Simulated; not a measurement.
# 4-layer In2S2 (AB) in a perpendicular field

Wanted: the out-of-plane response of the 4-layer In2S2 (AB). A positive field points along +c.

Calculated with an electronic-structure code; plane-wave DFT, PBE-D3(BJ), built-in PAW (set soft_1); PAW set soft_1.

### 1. Set-up

The cell holds 16 atoms: 8 S and 8 In. Cell: a = 3.900 Å, b = 3.900 Å, c = 89.150 Å, α = 90.0°, β = 90.0°, γ = 120.0°. Regions: layer 1: In2S2, 4 atoms (2 S and 2 In); layer 2: In2S2, 4 atoms (2 S and 2 In); layer 3: In2S2, 4 atoms (2 S and 2 In); layer 4: In2S2, 4 atoms (2 S and 2 In). Vacuum lies along c.

### 2. Relaxing the slab

The starting cell is a guess, so the in-plane lattice and the atoms are relaxed first, with the slab cut off from its images along the normal.

The input, input.yaml:

```yaml
crystal:
  lattice:
    - [3.9, 0.0, 0.0]
    - [-1.95, 3.3774990748, 0.0]
    - [0.0, 0.0, 89.1502243944]
  atoms:
    - { symbol: S, position: [0.3333333333, 0.6666666667, 0.3370715015] }
    - { symbol: In, position: [0.0, 0.0, 0.349256306] }
    - { symbol: In, position: [0.0, 0.0, 0.3811126476] }
    - { symbol: S, position: [0.3333333333, 0.6666666667, 0.393297452] }
    - { symbol: S, position: [0.6666666667, 0.3333333333, 0.426948517] }
    - { symbol: In, position: [0.3333333333, 0.6666666667, 0.4391333215] }
    - { symbol: In, position: [0.3333333333, 0.6666666667, 0.4709896631] }
    - { symbol: S, position: [0.6666666667, 0.3333333333, 0.4831744675] }
    - { symbol: S, position: [0.3333333333, 0.6666666667, 0.5168255325] }
    - { symbol: In, position: [0.0, 0.0, 0.5290103369] }
    - { symbol: In, position: [0.0, 0.0, 0.5608666785] }
    - { symbol: S, position: [0.3333333333, 0.6666666667, 0.573051483] }
    - { symbol: S, position: [0.6666666667, 0.3333333333, 0.606702548] }
    - { symbol: In, position: [0.3333333333, 0.6666666667, 0.6188873524] }
    - { symbol: In, position: [0.3333333333, 0.6666666667, 0.650743694] }
    - { symbol: S, position: [0.6666666667, 0.3333333333, 0.6629284985] }
  periodic: [true, true, false]
kpoints:
  mp_grid: { grid: [12, 12, 1] }
hamiltonian:
  xc: pbe
  dispersion: d3bj
  pseudopotentials: { kind: paw, paw: { folder: soft_1 } }
scf:
  occupations: { method: fermi_dirac, width: 0.05 }
  convergence: { dr2_threshold: 1.0e-09 }
relax:
  f_tol: 0.004
  max_steps: 90
  cell: {}
output:
  write_potential: true
  write_density: true
  volumetric_format: npy
```

The run is started by

```
$ dft run input.yaml --threads 4 --pin off --max-ram 12288MiB --backend cpu --events-out ev --progress --plain --runs-dir out
```

Numbers of over 12 decimals in the logs are rounded to 6 here.

Output:

```text
Warning: relax.cell: scf.convergence.dr2_threshold = 1e-9 eV is looser than the 1.04923535189e-10 eV advised for a relaxation that steers and ends on the stress (1e-10 eV for each atom of the cell: 16, times the square of relax.cell.stress_2d_tol = 0.05 N/m over 39.1 Å (the atoms' height at the walk's start and 5 Å past either face), 1.280e-2 GPa, over a crystal's default 0.05). What an SCF threshold leaves in a stress goes as its square root, and in the free energy as the threshold itself, and one threshold admits the most on a small cell: [figures from the program's tests cut] Set scf.convergence.dr2_threshold to 1.04923535189e-10 eV or tighter. [rest of the remark cut]
Engine: dft, x86_64-unknown-linux-gnu
Pseudopotentials: kind: paw
Pseudopotential: S, paw, valence charge 6, recommended cutoff 420 eV (normal), soft_1/S.paw
Pseudopotential: In, paw, valence charge 13, recommended cutoff 420 eV (normal), soft_1/In.paw
Functional definition: PBE
  parameter kappa = 0.804
  parameter beta = 0.066725
  exchange = pbe_x(kappa = kappa, mu = beta*pi^2/3)
  correlation = pbe_c(beta = beta)
Crystal: 16 atoms, lattice volume = 1174.309 Å³
Basis set: ecut = 420 eV, 23229 PW (Γ), exchange–correlation on 54×54×1200 points (8 copies of the dense FFT grid, shifted against one another)
Bands: 92, of which v1, the nominal top of the filled ones, is band 76 counted from 1 (75 counted from 0)
Symmetry: 6 space group operations
Space group: P3m1 (ITA 156), of the structure as read, at distance tolerance 1.1e-4 Å
k-points: 19 of 144 (time reversal used)
Non-local potential: S, projectors of the file, l = 0: 2, l = 1: 2, l = 2: 1
Non-local potential: In, projectors of the file, l = 0: 2, l = 1: 2, l = 2: 2, l = 3: 1
PAW form: soft (Blöchl's): semilocal exchange-correlation on the pseudo side does not see the compensation charge
PAW one-centre angular grid: S, 110 points (default); XC on 64 Gauss nodes
PAW one-centre angular grid: In, 590 points (default); XC on 64 Gauss nodes
Initial density: superposition of atomic densities (neutral atoms: chi_scale 0, normalization atom)
Initial wavefunctions: pseudopotential atomic-orbital guess
Functional: x = pbe(κ = 0.804, μ = 0.219515), c = pbe(β = 0.066725)
SCF iter   1: F=—  HF=-52015.312384 eV  |F-HF|=—  |Δ(HF+E_count)|=         —  Δρ=2.32e-2  dr2=1.23e1  ethr=3.10e-3  ⟨swp⟩=12.7  Hψ=10850  notcnv=0  defer=27
preconditioner: auto → Resta (q_TF=auto, 1.940 Å⁻¹)  ε∞=2.0  [insulator: Δε(μ)=1.197 eV  Ē_g=13.196 eV  σ=0.050 eV  W_gap=1.00  n_scr=144 (ndim 8)  ℏωp=13.4 eV  f_vac=0.633  D(μ)=0.00/eV (n_scr^D=0)  ε∞_Penn≈2.0  vacuum switching on, ρ_ref=1.3e-2 e/Å³]
SCF iter   2: F=—  HF=-52012.314476 eV  |F-HF|=—  |Δ(HF+E_count)|=    3.00e0  Δρ=1.06e-2  dr2=1.68e0  ethr=3.10e-3  ⟨swp⟩=4.7  Hψ=4491  notcnv=0  defer=160
SCF iter   3: F=—  HF=-52012.126692 eV  |F-HF|=—  |Δ(HF+E_count)|=   1.88e-1  Δρ=5.32e-3  dr2=3.07e-1  ethr=1.11e-3  ⟨swp⟩=4.4  Hψ=3746  notcnv=0  defer=156
SCF iter   4: F=—  HF=-52012.122836 eV  |F-HF|=—  |Δ(HF+E_count)|=   3.86e-3  Δρ=1.56e-3  dr2=2.79e-2  ethr=2.02e-4  ⟨swp⟩=3.2  Hψ=3377  notcnv=0  defer=156
SCF iter   5: F=—  HF=-52012.128808 eV  |F-HF|=—  |Δ(HF+E_count)|=   5.97e-3  Δρ=3.81e-4  dr2=1.82e-2  ethr=1.83e-5  ⟨swp⟩=3.2  Hψ=3690  notcnv=0  defer=156
SCF iter   6: F=—  HF=-52012.127195 eV  |F-HF|=—  |Δ(HF+E_count)|=   1.61e-3  Δρ=2.11e-4  dr2=7.45e-4  ethr=1.20e-5  ⟨swp⟩=1.9  Hψ=1994  notcnv=0  defer=156
SCF iter   7: F=—  HF=-52012.127697 eV  |F-HF|=—  |Δ(HF+E_count)|=   5.02e-4  Δρ=1.01e-4  dr2=4.44e-4  ethr=4.90e-7  ⟨swp⟩=3.2  Hψ=3907  notcnv=0  defer=156
SCF iter   8: F=—  HF=-52012.127722 eV  |F-HF|=—  |Δ(HF+E_count)|=   2.46e-5  Δρ=5.19e-5  dr2=1.87e-4  ethr=2.92e-7  ⟨swp⟩=2.6  Hψ=2400  notcnv=0  defer=156
SCF iter   9: F=—  HF=-52012.127711 eV  |F-HF|=—  |Δ(HF+E_count)|=   1.09e-5  Δρ=2.35e-5  dr2=1.10e-5  ethr=1.23e-7  ⟨swp⟩=2.3  Hψ=2067  notcnv=0  defer=156
SCF iter  10: F=—  HF=-52012.127846 eV  |F-HF|=—  |Δ(HF+E_count)|=   1.35e-4  Δρ=8.28e-6  dr2=3.69e-6  ethr=7.26e-9  ⟨swp⟩=3.2  Hψ=3905  notcnv=0  defer=156
SCF iter  11: F=—  HF=-52012.127846 eV  |F-HF|=—  |Δ(HF+E_count)|=   1.38e-7  Δρ=5.34e-6  dr2=1.46e-6  ethr=2.43e-9  ⟨swp⟩=2.5  Hψ=2354  notcnv=0  defer=156
SCF iter  12: F=—  HF=-52012.127846 eV  |F-HF|=—  |Δ(HF+E_count)|=   3.79e-9  Δρ=2.79e-6  dr2=9.36e-8  ethr=9.62e-10  ⟨swp⟩=2.5  Hψ=2168  notcnv=0  defer=156
SCF iter  13: F=—  HF=-52012.127846 eV  |F-HF|=—  |Δ(HF+E_count)|=   1.00e-7  Δρ=1.19e-6  dr2=3.74e-8  ethr=6.16e-11  ⟨swp⟩=3.0  Hψ=3830  notcnv=0  defer=156
SCF iter  14: F=—  HF=-52012.127846 eV  |F-HF|=—  |Δ(HF+E_count)|=   7.66e-9  Δρ=6.95e-7  dr2=2.13e-8  ethr=2.46e-11  ⟨swp⟩=2.8  Hψ=2681  notcnv=0  defer=156
SCF iter  15: F=—  HF=-52012.127846 eV  |F-HF|=—  |Δ(HF+E_count)|=   1.00e-9  Δρ=3.83e-7  dr2=2.00e-9  ethr=1.40e-11  ⟨swp⟩=2.7  Hψ=2390  notcnv=0  defer=156
SCF iter  16: F=—  HF=-52012.127846 eV  |F-HF|=—  |Δ(HF+E_count)|=   2.78e-9  Δρ=2.10e-7  dr2=4.73e-9  ethr=1.00e-12  ⟨swp⟩=11.5  Hψ=14134  notcnv=0
SCF iter  17: F=—  HF=-52012.127846 eV  |F-HF|=—  |Δ(HF+E_count)|=  5.53e-10  Δρ=1.13e-7  dr2=1.12e-9  ethr=1.31e-12  ⟨swp⟩=2.0  Hψ=1977  notcnv=0  defer=156
SCF iter  18: F=-52012.127846 eV  HF=-52012.127846 eV  |F-HF|=5.82e-10  |Δ(HF+E_count)|=  2.91e-10  Δρ=7.01e-8  dr2=5.21e-10  ethr=1.00e-12  ⟨swp⟩=9.8  Hψ=11101  notcnv=0
SCF 1 converged in 18 iterations: F = -52012.127846 eV  dr2 = 5.21e-10
  greatest PAW one-centre occupation: 0.982 electrons in one spin orbital (limit 2), on the In atom at site 14 (counted from 0), in its partial waves of l = 2
relax step   1: F+E_penalty+E_count = -52012.12784601 eV  Δ(F+E_penalty+E_count) = +0.000e0 eV  max|allowed force component| = 7.880e-1 eV/Å  Δτ_max = 0.0000 Å  P = +5.627 N/m  Ω = 1174.309 Å³  fix = [c, alpha, beta]  reactions: c +0.000 N/m  (18 SCF iters, accepted)
Crystal: 16 atoms, lattice volume = 1150.335 Å³
Basis set: ecut = 420 eV, 22641 PW (Γ), exchange–correlation on 54×54×1200 points (8 copies of the dense FFT grid, shifted against one another)
Initial density: handed on by an earlier stage of this run
Initial wavefunctions: those handed on with the density
iter 1 solved again at ethr=1.94e-4 eV; its pass at ethr=3.10e-3 eV (dr2=2.95e-1 eV) is discarded
SCF iter   1: F=—  HF=-52012.241475 eV  |F-HF|=—  |Δ(HF+E_count)|=         —  Δρ=4.30e-3  dr2=2.96e-1  ethr=1.94e-4  ⟨swp⟩=4.5  Hψ=11773  notcnv=0
[...]
relax step   9: F+E_penalty+E_count = -52012.35560653 eV  Δ(F+E_penalty+E_count) = -2.571e-5 eV  max|allowed force component| = 9.196e-4 eV/Å  Δτ_max = 0.0036 Å  P = -0.010 N/m  Ω = 1162.511 Å³  energy of the carried Pulay correction = +1.513e-5 eV  fix = [c, alpha, beta]  reactions: c -0.000 N/m  (9 SCF iters, accepted)
iter 1 solved again at ethr=1.30e-6 eV; its pass at ethr=3.10e-3 eV (dr2=1.98e-3 eV) is discarded
SCF iter   1: F=—  HF=-52012.355671 eV  |F-HF|=—  |Δ(HF+E_count)|=         —  Δρ=5.54e-6  dr2=6.38e-7  ethr=1.30e-6  ⟨swp⟩=5.0  Hψ=17813  notcnv=0
eigensolver tolerance schedule: the retry pair's looser diagonalisation over-reported the residual by 3098.76 of it (diagonalisation noise at an unbounded share of the residual, at the tolerance the schedule requests for it); recorded, not acted on — ethr = c·dr2/N_el stays at c = 1.0e-1
SCF iter   2: F=—  HF=-52012.355587 eV  |F-HF|=—  |Δ(HF+E_count)|=   8.38e-5  Δρ=4.40e-6  dr2=6.41e-7  ethr=4.20e-10  ⟨swp⟩=5.4  Hψ=7050  notcnv=0
SCF iter   3: F=—  HF=-52012.355587 eV  |F-HF|=—  |Δ(HF+E_count)|=   1.30e-7  Δρ=2.64e-6  dr2=1.42e-7  ethr=4.20e-10  ⟨swp⟩=2.1  Hψ=2060  notcnv=0
SCF iter   4: F=—  HF=-52012.355587 eV  |F-HF|=—  |Δ(HF+E_count)|=   1.84e-8  Δρ=1.85e-6  dr2=7.50e-8  ethr=9.34e-11  ⟨swp⟩=2.5  Hψ=2195  notcnv=0
SCF iter   5: F=—  HF=-52012.355587 eV  |F-HF|=—  |Δ(HF+E_count)|=   1.01e-8  Δρ=1.43e-6  dr2=4.41e-8  ethr=4.93e-11  ⟨swp⟩=1.7  Hψ=1895  notcnv=0
SCF iter   6: F=—  HF=-52012.355587 eV  |F-HF|=—  |Δ(HF+E_count)|=   6.24e-9  Δρ=8.17e-7  dr2=1.26e-8  ethr=2.90e-11  ⟨swp⟩=2.3  Hψ=2396  notcnv=0
SCF iter   7: F=—  HF=-52012.355587 eV  |F-HF|=—  |Δ(HF+E_count)|=   1.80e-9  Δρ=5.93e-7  dr2=7.57e-9  ethr=8.28e-12  ⟨swp⟩=2.2  Hψ=2199  notcnv=0
SCF iter   8: F=—  HF=-52012.355587 eV  |F-HF|=—  |Δ(HF+E_count)|=   1.67e-9  Δρ=4.47e-7  dr2=4.63e-9  ethr=4.98e-12  ⟨swp⟩=1.8  Hψ=1882  notcnv=0
SCF iter   9: F=—  HF=-52012.355587 eV  |F-HF|=—  |Δ(HF+E_count)|=   1.23e-9  Δρ=3.96e-7  dr2=3.43e-9  ethr=3.05e-12  ⟨swp⟩=1.5  Hψ=1877  notcnv=0
SCF iter  10: F=-52012.355587 eV  HF=-52012.355587 eV  |F-HF|=1.16e-9  |Δ(HF+E_count)|=   1.24e-9  Δρ=4.76e-8  dr2=9.18e-11  ethr=1.00e-12  ⟨swp⟩=12.6  Hψ=15270  notcnv=0
SCF 10 converged in 10 iterations: F = -52012.355587 eV  dr2 = 9.18e-11
relax step  10: F+E_penalty+E_count = -52012.35558711 eV  Δ(F+E_penalty+E_count) = +1.942e-5 eV  max|allowed force component| = 9.176e-4 eV/Å  Δτ_max = 0.0000 Å  P = -0.010 N/m  Ω = 1162.511 Å³  fix = [c, alpha, beta]  reactions: c -0.000 N/m  stress off target by 1.05e-2 N/m on what of the cell is left free  SCF on the basis re-selected at this cell (its energy is not comparable with the rows above)  (10 SCF iters)
basis re-selected at this cell: Δ(F+E_penalty+E_count) = +1.942e-5 eV, ΔP = -0.000 N/m vs the last step (what re-selecting the basis moved, of the pressure what is left beyond the Pulay correction that the steps carried, after the strain that the cell walked since its last selection, with what the two solves' SCF thresholds leave and, on support functions, any second-order correction that the steps lacked; it is no m [...]
WARN: The output density's exchange-correlation potential varies sharply where the density is thin. Do not read a vacuum level from v_tot or v_xc, or from such a field of the output density. On a cell that repeats whose density bears no net charge and no dipole along the vacuum's axis use v_es (v_loc + v_h of the components); under efield.dipole_correction with no amplitude use v_es + v_field, which holds any externa [...]
SCF converged after 10 iterations
Free energy (F): -52012.355587 eV
Harris-Foulkes:  -52012.355587 eV  (|F-HF|=1.16e-9)
Internal energy: -52012.355585 eV  (E = F + TS)
E sigma→0 (E₀):  -52012.355586 eV
Entropy (-TS):   -0.000002 eV (-0.000 meV/atom)
Fermi energy:    -5.318166 eV
--- Per-component energies (eV) ---
  E_band       = -2390.942807
  E_kinetic    = 2588.404792
  E_local      = -1883275.773092  (includes V_loc(G=0)·N_el)
  E_nonlocal   = 2894.628103
  E_hartree    = 939536.043288
  E_xc         = -1849.237542
  E_vxc        = -1369.444538  (∫ρ·V_xc dr)
  E_paw        = -38547.287152  (= ΣΔE_a)
  E_vpaw       = -2300.848301  (= ΣTr[D̂ρ^β])
  E_aug_tail   = 0.001169  (compensation charges beyond the density's cutoff)
  E_ewald      = 926645.078142
  E_disp       = -4.213292  (pairwise vdW)
  E_smearing   = -0.000002  (= −TS)
  E_closure    = 0.000000  (closes the sum)
  Σ components = -52012.355587   (vs F -52012.355587, Δ=0.00e0)
--- Forces (eV/Å), atoms counted from 1 ---
  atom   1  S     -0.00000000    -0.00000000    -0.00010835
  atom   2  In     0.00000000     0.00000000    -0.00002173
  atom   3  In     0.00000000     0.00000000    -0.00019918
  atom   4  S     -0.00000000    -0.00000000    -0.00004633
  atom   5  S     -0.00000000    -0.00000000    -0.00018135
  atom   6  In     0.00000000     0.00000000     0.00006790
  atom   7  In     0.00000000     0.00000000     0.00008768
  atom   8  S     -0.00000000    -0.00000000     0.00089301
  atom   9  S     -0.00000000    -0.00000000    -0.00091761
  atom  10  In     0.00000000     0.00000000    -0.00005647
  atom  11  In     0.00000000     0.00000000    -0.00006855
  atom  12  S     -0.00000000    -0.00000000     0.00014600
  atom  13  S     -0.00000000    -0.00000000     0.00005468
  atom  14  In     0.00000000     0.00000000     0.00021757
  atom  15  In     0.00000000     0.00000000     0.00002850
  atom  16  S     -0.00000000    -0.00000000     0.00010428
  max |Σ_I F_I| component: 6.20e-8 eV/Å
--- 2D stress c σ (N/m, compression-positive) ---
       -0.010479      -0.000000       0.000000
        0.000000      -0.010479       0.000000
        0.000000       0.000000      -0.000000
  P = ½ c Tr σ = -0.0105 N/m
--- Band table (eV; the first three rows and the last of 19) ---
  k-point 0: bands = [... 72 lower, -7.0185, -6.6935, -6.2829, -5.8939, -4.8618, -4.5662, -4.2316, -3.9851, ... 12 higher]
  k-point 1: bands = [... 72 lower, -6.7973, -6.5358, -6.1948, -5.8872, -4.4804, -4.2727, -4.0092, -3.8040, ... 12 higher]
  k-point 2: bands = [... 72 lower, -6.6634, -6.4438, -6.1884, -5.9937, -3.8566, -3.7590, -3.6237, -3.5063, ... 12 higher]
  k-point 18: bands = [... 72 lower, -7.3378, -7.3174, -7.2148, -7.1358, -3.7604, -3.6902, -3.6852, -3.6595, ... 12 higher]
  the weakly bound empty levels are not read free of the cell's end (no_gap_told)
--- Relaxed structure (8 steps of the walk, 8 accepted, 2 SCFs on fresh bases) ---
  F+E_penalty+E_count = -52012.35558711 eV   max|allowed force component| = 9.176e-4 eV/Å   (the final SCF, on the basis selected at the relaxed cell)
  cell:  # Å, volume = 1162.5108 Å³
    - [3.880359, 0.0, 0]
    - [-1.940180, 3.360490, 0]
    - [0, 0, 89.1502243944]
  atoms:
    - { symbol: S, position: [0.333333, 0.666667, 0.335653] }
    - { symbol: In, position: [-1.850371707600888e-17, -3.238150488543893e-17, 0.349005] }
    - { symbol: In, position: [-1.850371707600888e-17, -3.238150488543893e-17, 0.380389] }
    - { symbol: S, position: [0.333333, 0.666667, 0.393658] }
    - { symbol: S, position: [0.666667, 0.333333, 0.425964] }
    - { symbol: In, position: [0.333333, 0.666667, 0.439230] }
    - { symbol: In, position: [0.333333, 0.666667, 0.470598] }
    - { symbol: S, position: [0.666667, 0.333333, 0.483864] }
    - { symbol: S, position: [0.333333, 0.666667, 0.516149] }
    - { symbol: In, position: [-1.850371707600888e-17, -3.238150488543893e-17, 0.529408] }
    - { symbol: In, position: [-1.850371707600888e-17, -3.238150488543893e-17, 0.560776] }
    - { symbol: S, position: [0.333333, 0.666667, 0.574035] }
    - { symbol: S, position: [0.666667, 0.333333, 0.606330] }
    - { symbol: In, position: [0.333333, 0.666667, 0.619606] }
    - { symbol: In, position: [0.333333, 0.666667, 0.650991] }
    - { symbol: S, position: [0.666667, 0.333333, 0.664342] }
```

Wall time 7.5 min (4 threads of AMD EPYC 9R14 (Zen 4), shared host); peak memory 3.2 GiB; 30 min of CPU time.

Relaxation path:

```tsv
step	energy less that of the first step (eV)	largest force component (eV/Å)	volume (Å³)
1	0.0000	0.7880	1174.31
2	-0.0478	0.9347	1150.33
3	-0.2215	0.0717	1164.35
4	-0.2275	0.0115	1161.11
5	-0.2281	0.0017	1162.72
6	-0.2282	0.0087	1163.15
7	-0.2283	0.0016	1162.84
8*	-0.2277	0.0016	1162.84
9	-0.2278	0.0009	1162.51
10*	-0.2277	0.0009	1162.51
```

Relaxation steps marked * repeat the geometry before them on a plane-wave basis chosen anew for their cell, so energy and pressure can jump there.

Forces are held to the 6 operations that the run works with; a distortion that breaks them can't arise in this run.

```tsv
cell as run	before	after	change
a (Å)	3.900	3.880	-0.5 %
b (Å)	3.900	3.880	-0.5 %
```

The atoms that moved most (Å, along periodic axes as changes of fractional coordinates times the final cell, across vacuum about the mean position):

```tsv
atom	dx	dy	dz	length
S1	0.000	0.000	-0.126	0.126
S16	0.000	0.000	0.126	0.126
S5	0.000	0.000	-0.088	0.088
S12	0.000	0.000	0.088	0.088
In3	0.000	0.000	-0.064	0.064
In14	0.000	0.000	0.064	0.064
S8	0.000	0.000	0.061	0.061
S9	0.000	0.000	-0.060	0.060
```

The lattice constant a goes from 3.900 to 3.880 Å.

[end of part 1 of 2]

[Logs are printed without paths, hosts, clocks, repeated set-up lines and the standing remarks that a program may print on its own settings, such as how far it seeks lower states.]

[Hosts, paths, dates, database ids (printed as entryN), source tags and the programs' standing remarks are cut or masked in the printed files.]

[Maps of the electrostatic potential energy from the program leave out the sawtooth potential of an applied field or a dipole correction, so their vacuum need not be flat; planar profiles and work functions include it.]
